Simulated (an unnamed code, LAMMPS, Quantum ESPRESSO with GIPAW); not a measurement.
# Melt-quench, DFT and GIPAW on a model aluminate glass, part 2 of 3

LAMMPS, the unnamed code and Quantum ESPRESSO with GIPAW; PBE.

So far: Making the glass; Relaxation by DFT.

## Step 3: Field gradients

Nuclei with spin above ½ feel the field gradient, which sets the width and offset of their lines. It is a ground-state property, so one SCF run gives it.

This step: DFT, PBE, plane waves, default PAW files, scalar-relativistic, field gradients, on the relaxed atoms.

Input file input.yaml:

```yaml
crystal:
  lattice:
    - [7.06547926, 0.0, 0.0]
    - [0.0, 7.06547926, 0.0]
    - [0.0, 0.0, 7.06547926]
  atoms:
    - { symbol: Al, position: [0.6240849, 0.92492198, 0.68307698] }
    - { symbol: Al, position: [0.3557499, 0.4376939, 0.10239443] }
[... 18 atom lines left out ...]
    - { symbol: O, position: [0.36630018, 0.20572182, 1.0048827] }
    - { symbol: O, position: [0.41607224, 0.39919635, 0.34580185] }
    - { symbol: O, position: [0.57979577, 0.53890618, 0.03500311] }
    - { symbol: O, position: [0.05117281, 0.18107604, 0.75833255] }
    - { symbol: O, position: [0.85766847, 0.7663575, 0.23711143] }
    - { symbol: O, position: [0.13117254, 0.54575345, 0.09679058] }
  symmetry: { detect: false }
kpoints:
  mp_grid: { grid: [2, 2, 2] }
scf:
  occupations: { method: fixed }
hamiltonian:
  xc: pbe
  pseudopotentials: { kind: paw, frozen_core: stored }
output:
  forces: true
  stress: true
  efg: { quadrupole_moments_barn: { Al: 0.1466, Ba: 0.236, O: -0.02558 } }
```

Started as:

```console
dft run input.yaml --threads 2 --pin off --max-ram 5120MiB --backend cpu --events-out ev --progress --plain --runs-dir out
```

The program printed:

```text
[... set-up, SCF cycles and energies left out ...]
--- PAW observables at the nuclei: V_zz in 10²¹ V/m², potentials from the cell's mean, atoms counted from 1 ---
  atom   1  Al V_zz =    +2.513257   η = 0.6245   by run symmetry: not_imposed   C_q = +8.9089 MHz
            electrostatic potential = -1230.543926 V   contact ρ = none
  atom   2  Al V_zz =    -2.183569   η = 0.8789   by run symmetry: not_imposed   C_q = -7.7403 MHz
            electrostatic potential = -1230.529587 V   contact ρ = none
  atom   3  Al V_zz =    -2.030846   η = 0.6122   by run symmetry: not_imposed   C_q = -7.1989 MHz
            electrostatic potential = -1230.396682 V   contact ρ = none
  atom   4  Al V_zz =    -1.449031   η = 0.9708   by run symmetry: not_imposed   C_q = -5.1365 MHz
            electrostatic potential = -1229.992899 V   contact ρ = none
  atom   5  Al V_zz =    -1.549074   η = 0.7133   by run symmetry: not_imposed   C_q = -5.4911 MHz
            electrostatic potential = -1230.938886 V   contact ρ = none
  atom   6  Al V_zz =    +2.690543   η = 0.9015   by run symmetry: not_imposed   C_q = +9.5374 MHz
            electrostatic potential = -1230.761966 V   contact ρ = none
  atom   7  Al V_zz =    +1.995513   η = 0.3207   by run symmetry: not_imposed   C_q = +7.0736 MHz
            electrostatic potential = -1230.606724 V   contact ρ = none
  atom   8  Al V_zz =    +2.928199   η = 0.4449   by run symmetry: not_imposed   C_q = +10.3798 MHz
            electrostatic potential = -1230.925243 V   contact ρ = none
  atom   9  Ba V_zz =   +25.526095   η = 0.3750   by run symmetry: not_imposed   C_q = +145.6635 MHz
            electrostatic potential = -9622.002581 V   contact ρ = none
  atom  10  Ba V_zz =   +13.279260   η = 0.6826   by run symmetry: not_imposed   C_q = +75.7775 MHz
            electrostatic potential = -9622.616916 V   contact ρ = none
  atom  11  Ba V_zz =   -17.278159   η = 0.7381   by run symmetry: not_imposed   C_q = -98.5970 MHz
            electrostatic potential = -9622.426385 V   contact ρ = none
  atom  12  O  V_zz =    -3.234492   η = 0.6189   by run symmetry: not_imposed   C_q = +2.0006 MHz
            electrostatic potential = -624.220845 V   contact ρ = none
  atom  13  O  V_zz =    +5.386595   η = 0.4513   by run symmetry: not_imposed   C_q = -3.3317 MHz
            electrostatic potential = -623.527043 V   contact ρ = none
  atom  14  O  V_zz =    -4.697722   η = 0.8734   by run symmetry: not_imposed   C_q = +2.9056 MHz
            electrostatic potential = -624.041330 V   contact ρ = none
  atom  15  O  V_zz =    -4.477177   η = 0.4714   by run symmetry: not_imposed   C_q = +2.7692 MHz
            electrostatic potential = -622.558181 V   contact ρ = none
  atom  16  O  V_zz =    +3.457079   η = 0.2656   by run symmetry: not_imposed   C_q = -2.1383 MHz
            electrostatic potential = -624.078937 V   contact ρ = none
  atom  17  O  V_zz =    +4.146733   η = 0.4070   by run symmetry: not_imposed   C_q = -2.5648 MHz
            electrostatic potential = -623.635818 V   contact ρ = none
  atom  18  O  V_zz =    +3.073345   η = 0.4555   by run symmetry: not_imposed   C_q = -1.9009 MHz
            electrostatic potential = -623.515489 V   contact ρ = none
  atom  19  O  V_zz =    -5.013152   η = 0.2787   by run symmetry: not_imposed   C_q = +3.1007 MHz
            electrostatic potential = -623.797121 V   contact ρ = none
  atom  20  O  V_zz =    +3.910479   η = 0.7648   by run symmetry: not_imposed   C_q = -2.4187 MHz
            electrostatic potential = -622.967321 V   contact ρ = none
  atom  21  O  V_zz =    +2.928550   η = 0.4028   by run symmetry: not_imposed   C_q = -1.8114 MHz
            electrostatic potential = -623.977132 V   contact ρ = none
  atom  22  O  V_zz =    -3.583492   η = 0.9669   by run symmetry: not_imposed   C_q = +2.2165 MHz
            electrostatic potential = -624.237593 V   contact ρ = none
  atom  23  O  V_zz =    -4.580958   η = 0.1835   by run symmetry: not_imposed   C_q = +2.8334 MHz
            electrostatic potential = -623.840369 V   contact ρ = none
  atom  24  O  V_zz =    -2.650196   η = 0.4643   by run symmetry: not_imposed   C_q = +1.6392 MHz
            electrostatic potential = -623.524062 V   contact ρ = none
  atom  25  O  V_zz =    +4.013385   η = 0.6906   by run symmetry: not_imposed   C_q = -2.4824 MHz
            electrostatic potential = -624.104936 V   contact ρ = none
  atom  26  O  V_zz =    +2.297121   η = 0.5979   by run symmetry: not_imposed   C_q = -1.4208 MHz
            electrostatic potential = -623.587532 V   contact ρ = none
```

The job ended after 8.8 s (2 threads of Intel Xeon at 2.30GHz, shared host; peak memory 0.82 GiB).

The largest coupling is 145.7 MHz, on Ba9 (Ba[7]).

## Step 4: Ground state in pw.x

The magnetic response is built on the occupied wave functions of its own program, converged tightly since errors pass straight into the currents. One k-point at (¼, ¼, ¼) stands for the zone, which converges faster than Γ at the same cost.

A patched development version of Quantum ESPRESSO. The PAW files were made with ld1.x from the pslibrary 1.0.0 recipes, with GIPAW reconstruction switched on.

Input file scf.in:

```
&control
  calculation = 'scf'
  prefix = 'x'
  outdir = './tmp/'
  pseudo_dir = './'
/
&system
  ibrav = 0
  nat = 26
  ntyp = 3
  ecutwfc = 50
  ecutrho = 330
  nbnd = 72
  nosym = .true.
/
&electrons
  conv_thr = 1.0d-09
  mixing_beta = 0.7
  electron_maxstep = 100
/
ATOMIC_SPECIES
  Al 26.982 Al.pbe-n-kjpaw_psl.1.0.0-gipaw.UPF
  Ba 137.327 Ba.pbe-spn-kjpaw_psl.1.0.0-gipaw.UPF
  O 15.999 O.pbe-n-kjpaw_psl.1.0.0-gipaw.UPF
CELL_PARAMETERS angstrom
  7.06547926 0.00000000 0.00000000
  0.00000000 7.06547926 0.00000000
  0.00000000 0.00000000 7.06547926
ATOMIC_POSITIONS crystal
  Al 0.62408490 0.92492198 0.68307698
  Al 0.35574990 0.43769390 0.10239443
  Al 0.01967290 0.59894857 0.31716381
  Al 0.30178366 0.93728643 0.42552923
  Al 0.97146191 0.17654605 0.52288505
  Al 0.29693422 0.22979504 0.76965886
  Al 0.64040745 0.76293350 0.12108235
  Al 0.39995350 0.56172431 0.52966721
  Ba 0.87098166 0.52661345 0.78689552
  Ba 0.68890217 0.19532697 0.19871439
  Ba 0.12408780 0.91917844 1.01321278
  O 0.31327389 0.46747151 0.73668416
  O 0.45805959 0.88819614 0.23847056
  O 0.59879595 0.69737466 0.58930267
  O 0.38816221 0.02394382 0.64995293
  O 0.74689707 0.08260213 0.54259616
  O 0.92391471 0.40923008 0.44144953
  O 0.71143848 0.90240500 0.91628893
  O 0.11501143 0.07713346 0.34945898
  O 0.19421360 0.71175122 0.46940524
  O 0.36630018 0.20572182 1.00488270
  O 0.41607224 0.39919635 0.34580185
  O 0.57979577 0.53890618 0.03500311
  O 0.05117281 0.18107604 0.75833255
  O 0.85766847 0.76635750 0.23711143
  O 0.13117254 0.54575345 0.09679058
K_POINTS crystal
  1
  0.25 0.25 0.25 1
```

Started as:

```console
mpirun -np 4 pw.x -in scf.in > scf.out
```

The program printed:

```text
[...]
as large as its charge; the limit is 4.5
     Functions over the limit replaced by smooth ones with the moment of the charge, as mend_augmentation asks: 4
     This moves results (see INPUT_PW). Waves and levels in the save fit builds from 8.0dev_s219 on
     WARNING: with nosym the typed k points are used as they stand, and they do not fill a uniform mesh. If they are an irreducible set, use K_POINTS automatic, or type the whole mesh

     bravais-lattice index     =            0
     lattice parameter (alat)  =      13.3518  a.u.
     unit-cell volume          =    2380.2440 (a.u.)^3
     number of atoms/cell      =           26
     number of atomic types    =            3
     number of electrons       =       144.00
     number of Kohn-Sham states=           72
     kinetic-energy cutoff     =      50.0000  Ry
     charge density cutoff     =     330.0000  Ry
     scf convergence threshold =      1.0E-09
     mixing beta               =       0.7000
     number of iterations used =            8  plain     mixing
     Exchange-correlation= SLA-PW-PBX-PBC
                           (   1   4   3   4   0   0   0)
[...]
Al                3.00    26.98200     Al( 1.00)
     Ba               10.00   137.32700     Ba( 1.00)
     O                 6.00    15.99900     O ( 1.00)

     No symmetry found
[...]
number of k points=     1
[...]
Dense  grid:   241089 G-vectors     FFT dimensions: (  80,  80,  80)

     Smooth grid:   113705 G-vectors     FFT dimensions: (  64,  64,  64)

     Check: negative core charge=   -0.000002

     Initial potential from superposition of free atoms

     starting charge     143.9307, renormalised to     144.0000
     Starting wfcs are  107 randomized atomic wfcs

     Self-consistent Calculation

     iteration #  1     ecut=    50.00 Ry     beta= 0.70
     Davidson diagonalization with overlap
     ethr =  1.00E-02,  avg # of iterations =  1.0

     total energy              =   -2247.07555535 Ry
     estimated scf accuracy    <       9.11190705 Ry

     iteration #  2     ecut=    50.00 Ry     beta= 0.70
     Davidson diagonalization with overlap
     ethr =  6.33E-03,  avg # of iterations =  6.0

     total energy              =   -2251.54177885 Ry
     estimated scf accuracy    <       7.98558628 Ry

     iteration #  3     ecut=    50.00 Ry     beta= 0.70
     Davidson diagonalization with overlap
     ethr =  5.55E-03,  avg # of iterations =  2.0

     total energy              =   -2251.03913186 Ry
     estimated scf accuracy    <       1.73859595 Ry

     iteration #  4     ecut=    50.00 Ry     beta= 0.70
     Davidson diagonalization with overlap
     ethr =  1.21E-03,  avg # of iterations =  7.0

     total energy              =   -2253.03209802 Ry
     estimated scf accuracy    <       1.14072942 Ry

     iteration #  5     ecut=    50.00 Ry     beta= 0.70
     Davidson diagonalization with overlap
     ethr =  7.92E-04,  avg # of iterations =  2.0

     total energy              =   -2252.51116650 Ry
     estimated scf accuracy    <       1.04361350 Ry

     iteration #  6     ecut=    50.00 Ry     beta= 0.70
     Davidson diagonalization with overlap
     ethr =  7.25E-04,  avg # of iterations =  2.0

     total energy              =   -2252.60212665 Ry
     estimated scf accuracy    <       0.09642268 Ry

[...]
total energy              =   -2252.78793827 Ry
[...]
iteration # 34     ecut=    50.00 Ry     beta= 0.70
     Davidson diagonalization with overlap
     ethr =  6.38E-12,  avg # of iterations =  1.0

     total energy              =   -2252.78793826 Ry
     estimated scf accuracy    <       0.00000001 Ry

     iteration # 35     ecut=    50.00 Ry     beta= 0.70
     Davidson diagonalization with overlap
     ethr =  6.38E-12,  avg # of iterations =  5.0

     total energy              =   -2252.78793826 Ry
     estimated scf accuracy    <          2.9E-09 Ry

     iteration # 36     ecut=    50.00 Ry     beta= 0.70
     Davidson diagonalization with overlap
     ethr =  2.05E-12,  avg # of iterations =  5.0

     End of self-consistent calculation
     [one-electron energies left out]

!    total energy              =   -2252.78793826 Ry
     total all-electron energy =    -54959.912393 Ry
     estimated scf accuracy    <          3.0E-10 Ry

     The total energy is the sum of the following terms:
     one-electron contribution =    -193.97783362 Ry
     hartree contribution      =     190.98731132 Ry
     xc contribution           =    -196.68361456 Ry
     ewald contribution        =    -507.00385145 Ry
     one-center paw contrib.   =   -1546.10994996 Ry

     convergence has been achieved in  36 iterations
[...]
JOB DONE.
```

## Step 5: Shieldings

Linear response to a magnetic field of long wavelength gives the induced current, and from it the shielding tensor of every atom at once.

Input file nmr.in:

```
&inputgipaw
  job = 'nmr'
  prefix = 'x'
  tmp_dir = './tmp/'
  restart_mode = 'from_scratch'
  verbosity = 'low'
  q_gipaw = 0.01
  spline_ps = .true.
  conv_threshold = 1.0d-12
  use_nmr_macroscopic_shape = .false.
  pawproj(1) = .true.
  pawproj(2) = .true.
  pawproj(3) = .true.
/
```

Started as:

```console
mpirun -np 4 gipaw.x -in nmr.in > nmr.out
```

The program printed:

```text
[banner, memory and clock lines left out]
[a note of our patched build left out]

     Parallelizing q-star over 1 images

     IMPORTANT: XC functional enforced from input :
     Exchange-correlation= PBE
                           (   1   4   3   4   0   0   0)
     Any further DFT definition will be discarded
     Please, verify this is what you really want

     In Ba.pbe-spn-kjpaw_psl.1.0.0-gipaw.UPF the largest augmentation function (projectors 4 and 5, L = 2) is 15.9 times
     as large as its charge; the limit is 4.5
     Functions over the limit replaced by smooth ones with the moment of the charge, as in the saved run: 4

     Check: negative core charge=   -0.000002
[...]
projs nearly linearly dependent: l=0  n1,n2= 1, 2  s=  0.99046270
[...]
alpha_pv=     51.3985 eV

     spline_ps is .false., expect some extrapolation errors

     q-space interpolation up to    60.00 Rydberg

     GIPAW job: nmr
     NMR macroscopic correction: no
[...]
Computing the magnetic susceptibility     isolve=0    ethr=  0.1000E-11
     Starting from scratch
     k-point #    1 of     1      pool #  1

     End of magnetic susceptibility calculation

     f-sum rule (1st term):
          -145.1153          0.3648          0.3041
             0.3683       -145.1773          0.2743
             0.3048          0.2761       -145.2108

     f-sum rule (2nd term):
            -1.5919         -0.0113          0.0052
            -0.0111         -1.6020          0.0120
             0.0056          0.0125         -1.5965

     f-sum rule (should be  -146.8414):
          -146.7073          0.3535          0.3093
             0.3572       -146.7794          0.2864
             0.3104          0.2886       -146.8074

[... susceptibilities left out ...]
     Contributions to the NMR chemical shifts: -------------------------------

     Macroscopic shape contribution in ppm:                    0.00
             0.0000          0.0000          0.0000
             0.0000          0.0000          0.0000
             0.0000          0.0000          0.0000

     Core contribution in ppm:

     Atom  1  Al  pos: (  0.624085  0.924922  0.683077)  core sigma:         766.76
     Atom  2  Al  pos: (  0.355750  0.437694  0.102394)  core sigma:         766.76
     Atom  3  Al  pos: (  0.019673  0.598949  0.317164)  core sigma:         766.76
     Atom  4  Al  pos: (  0.301784  0.937286  0.425529)  core sigma:         766.76
     Atom  5  Al  pos: (  0.971462  0.176546  0.522885)  core sigma:         766.76
     Atom  6  Al  pos: (  0.296934  0.229795  0.769659)  core sigma:         766.76
     Atom  7  Al  pos: (  0.640407  0.762934  0.121082)  core sigma:         766.76
     Atom  8  Al  pos: (  0.399954  0.561724  0.529667)  core sigma:         766.76
     Atom  9  Ba  pos: (  0.870982  0.526613  0.786896)  core sigma:        6129.78
     Atom 10  Ba  pos: (  0.688902  0.195327  0.198714)  core sigma:        6129.78
     Atom 11  Ba  pos: (  0.124088  0.919178  1.013213)  core sigma:        6129.78
     Atom 12  O   pos: (  0.313274  0.467472  0.736684)  core sigma:         271.07
     Atom 13  O   pos: (  0.458060  0.888196  0.238471)  core sigma:         271.07
     Atom 14  O   pos: (  0.598796  0.697375  0.589303)  core sigma:         271.07
     Atom 15  O   pos: (  0.388162  0.023944  0.649953)  core sigma:         271.07
     Atom 16  O   pos: (  0.746897  0.082602  0.542596)  core sigma:         271.07
[...]
Atom 26  O   pos: (  0.131173  0.545753  0.096791)  core sigma:         271.07

     Bare contribution in ppm:

     Atom  1  Al  pos: (  0.624085  0.924922  0.683077)  bare sigma:         -19.14
[...]
Atom  2  Al  pos: (  0.355750  0.437694  0.102394)  bare sigma:         -19.17
[...]
Atom  3  Al  pos: (  0.019673  0.598949  0.317164)  bare sigma:         -19.10
[...]
Atom  2  Al  pos: (  0.355750  0.437694  0.102394)  Total sigma:         478.56
[...]
Al      2    anisotropy:    -45.83    eta:    0.8907
[...]
Atom  3  Al  pos: (  0.019673  0.598949  0.317164)  Total sigma:         478.54
[...]
Al      3    anisotropy:     44.62    eta:    0.7260
[...]
Atom  4  Al  pos: (  0.301784  0.937286  0.425529)  Total sigma:         477.73
[...]
Al      4    anisotropy:    -30.73    eta:    0.6889
[...]
Atom  5  Al  pos: (  0.971462  0.176546  0.522885)  Total sigma:         467.70
[...]
Al      5    anisotropy:    -39.87    eta:    0.7971
[...]
Atom  6  Al  pos: (  0.296934  0.229795  0.769659)  Total sigma:         464.92
[...]
Al      6    anisotropy:     45.66    eta:    0.6813
[...]
Atom  7  Al  pos: (  0.640407  0.762934  0.121082)  Total sigma:         471.10
[...]
Al      7    anisotropy:    -38.89    eta:    0.7050
[...]
Atom  8  Al  pos: (  0.399954  0.561724  0.529667)  Total sigma:         476.61
[...]
Al      8    anisotropy:    -52.48    eta:    0.4218
[...]
Atom  9  Ba  pos: (  0.870982  0.526613  0.786896)  Total sigma:        4976.81
[...]
Ba      9    anisotropy:    341.57    eta:    0.8873
[...]
Atom 10  Ba  pos: (  0.688902  0.195327  0.198714)  Total sigma:        4968.65
[...]
Ba     10    anisotropy:   -274.97    eta:    0.5923
[...]
Atom 11  Ba  pos: (  0.124088  0.919178  1.013213)  Total sigma:        4842.07
[...]
Ba     11    anisotropy:    554.19    eta:    0.3174
[...]
Atom 12  O   pos: (  0.313274  0.467472  0.736684)  Total sigma:         155.05
[...]
O      12    anisotropy:    -59.13    eta:    0.7911
[...]
Atom 13  O   pos: (  0.458060  0.888196  0.238471)  Total sigma:         135.07
[...]
O      13    anisotropy:    -93.83    eta:    0.8787
[...]
Atom 14  O   pos: (  0.598796  0.697375  0.589303)  Total sigma:         142.68
[...]
O      14    anisotropy:     92.94    eta:    0.9542
[...]
Atom 15  O   pos: (  0.388162  0.023944  0.649953)  Total sigma:         197.51
[...]
O      15    anisotropy:     58.07    eta:    0.4465
[...]
Atom 16  O   pos: (  0.746897  0.082602  0.542596)  Total sigma:         151.61
[...]
O      16    anisotropy:   -106.26    eta:    0.7293
[...]
Atom 17  O   pos: (  0.923915  0.409230  0.441450)  Total sigma:         128.19
[...]
O      17    anisotropy:     93.20    eta:    0.5657
[...]
Atom 18  O   pos: (  0.711438  0.902405  0.916289)  Total sigma:         149.26
[...]
O      18    anisotropy:     72.44    eta:    0.5101
[...]
Atom 19  O   pos: (  0.115011  0.077133  0.349459)  Total sigma:         129.64
[...]
O      19    anisotropy:    -91.83    eta:    0.3799
[...]
Atom 20  O   pos: (  0.194214  0.711751  0.469405)  Total sigma:         200.48
[...]
O      20    anisotropy:     79.66    eta:    0.9190
[...]
Atom 21  O   pos: (  0.366300  0.205722  1.004883)  Total sigma:         130.47
[...]
O      21    anisotropy:    -31.86    eta:    0.7152
[...]
Atom 22  O   pos: (  0.416072  0.399196  0.345802)  Total sigma:         139.72
[...]
O      22    anisotropy:   -152.81    eta:    0.3398
[...]
Atom 23  O   pos: (  0.579796  0.538906  0.035003)  Total sigma:         103.45
[...]
O      23    anisotropy:   -154.94    eta:    0.2582
[...]
Atom 24  O   pos: (  0.051173  0.181076  0.758333)  Total sigma:         102.57
[...]
O      24    anisotropy:   -109.43    eta:    0.7813
[...]
Atom 25  O   pos: (  0.857668  0.766357  0.237111)  Total sigma:         139.55
[...]
O      25    anisotropy:   -112.06    eta:    0.5092
[...]
Atom 26  O   pos: (  0.131173  0.545753  0.096791)  Total sigma:         118.77
[...]
O      26    anisotropy:     86.56    eta:    0.7481
[...]
```

This build of gipaw.x prints that it isn't audited and that its numbers are no references by themselves.

The f-sum rule, a check on cutoff and mesh, is missed by at most 0.13 electrons on its diagonal, or 0.005 an atom. Its off-diagonal terms don't vanish on a single k-point.

(Continued in part 3 of 3.)

[Banner, clock, file and message-heading lines were taken out of the pw.x and gipaw.x logs.]

[Logs are printed without paths, hosts, clocks, repeated set-up lines and the standing remarks that a program may print on its own settings, such as how far it seeks lower states.]

[Hosts, paths, dates, database ids (printed as entryN), source tags and the programs' standing remarks are cut or masked in the printed files.]

[Where a shifted k mesh is named, it is that of the shielding runs; field gradients and relaxations by the unnamed code can have run on the unshifted mesh.]

[This study's Quantum ESPRESSO runs used a patched development version (8.0dev).]
